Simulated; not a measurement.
Computed results, one entry a study.

**1T-SnS2 bilayer (AB) in a perpendicular field**

The cell holds 6 atoms: 4 S and 2 Sn. Cell: a = 3.666 Å, b = 3.666 Å, c = 26.904 Å, α = 90.0°, β = 90.0°, γ = 120.0°. Regions: layer 1: 1T-SnS2, 3 atoms (2 S and 1 Sn); layer 2: 1T-SnS2, 3 atoms (2 S and 1 Sn). Vacuum lies along c.

```yaml
method: plane-wave DFT, PBE-D3(BJ), built-in PAW (and 1 further level or step)
program: unnamed code
settings_of_one_run: cutoff 420 eV, 18×18×1 k-mesh, smearing width 0.02585 eV, 2 layers, stack 1T-SnS2 bilayer (AB), PAW set soft 2
cost: 12 runs, 2.6 min in all on 4 threads of AMD EPYC 9R14 (Zen 4), shared host (the runs of this entry)
notes: The program’s warnings: xc potential rough in thin density. Semilocal functionals give gaps that are too small, and excitons are not included. Spin-orbit coupling is left out, which matters for the bands of elements this heavy.
gap_without_field: 1.34 eV
ionisation_energy_upper_face: 6.74 eV
electron_affinity_upper_face: 5.40 eV
equivalent_conductor_thickness_atoms_held: 9.62 Å
```

The induced dipole equals that of a perfect conductor 9.62 Å thick, while the outer atoms lie 8.90 Å apart; an out-of-plane ε follows only once a thickness t is chosen, by 1 − 1/ε = 9.62 Å / t. The gap goes from 1.34 eV to 1.06 eV at -0.4 V/Å.

[Logs are printed without paths, hosts, clocks, repeated set-up lines and the standing remarks that a program may print on its own settings, such as how far it seeks lower states.]

[Hosts, paths, dates, database ids (printed as entryN), source tags and the programs' standing remarks are cut or masked in the printed files.]

[Maps of the electrostatic potential energy from the program leave out the sawtooth potential of an applied field or a dipole correction, so their vacuum need not be flat; planar profiles and work functions include it.]
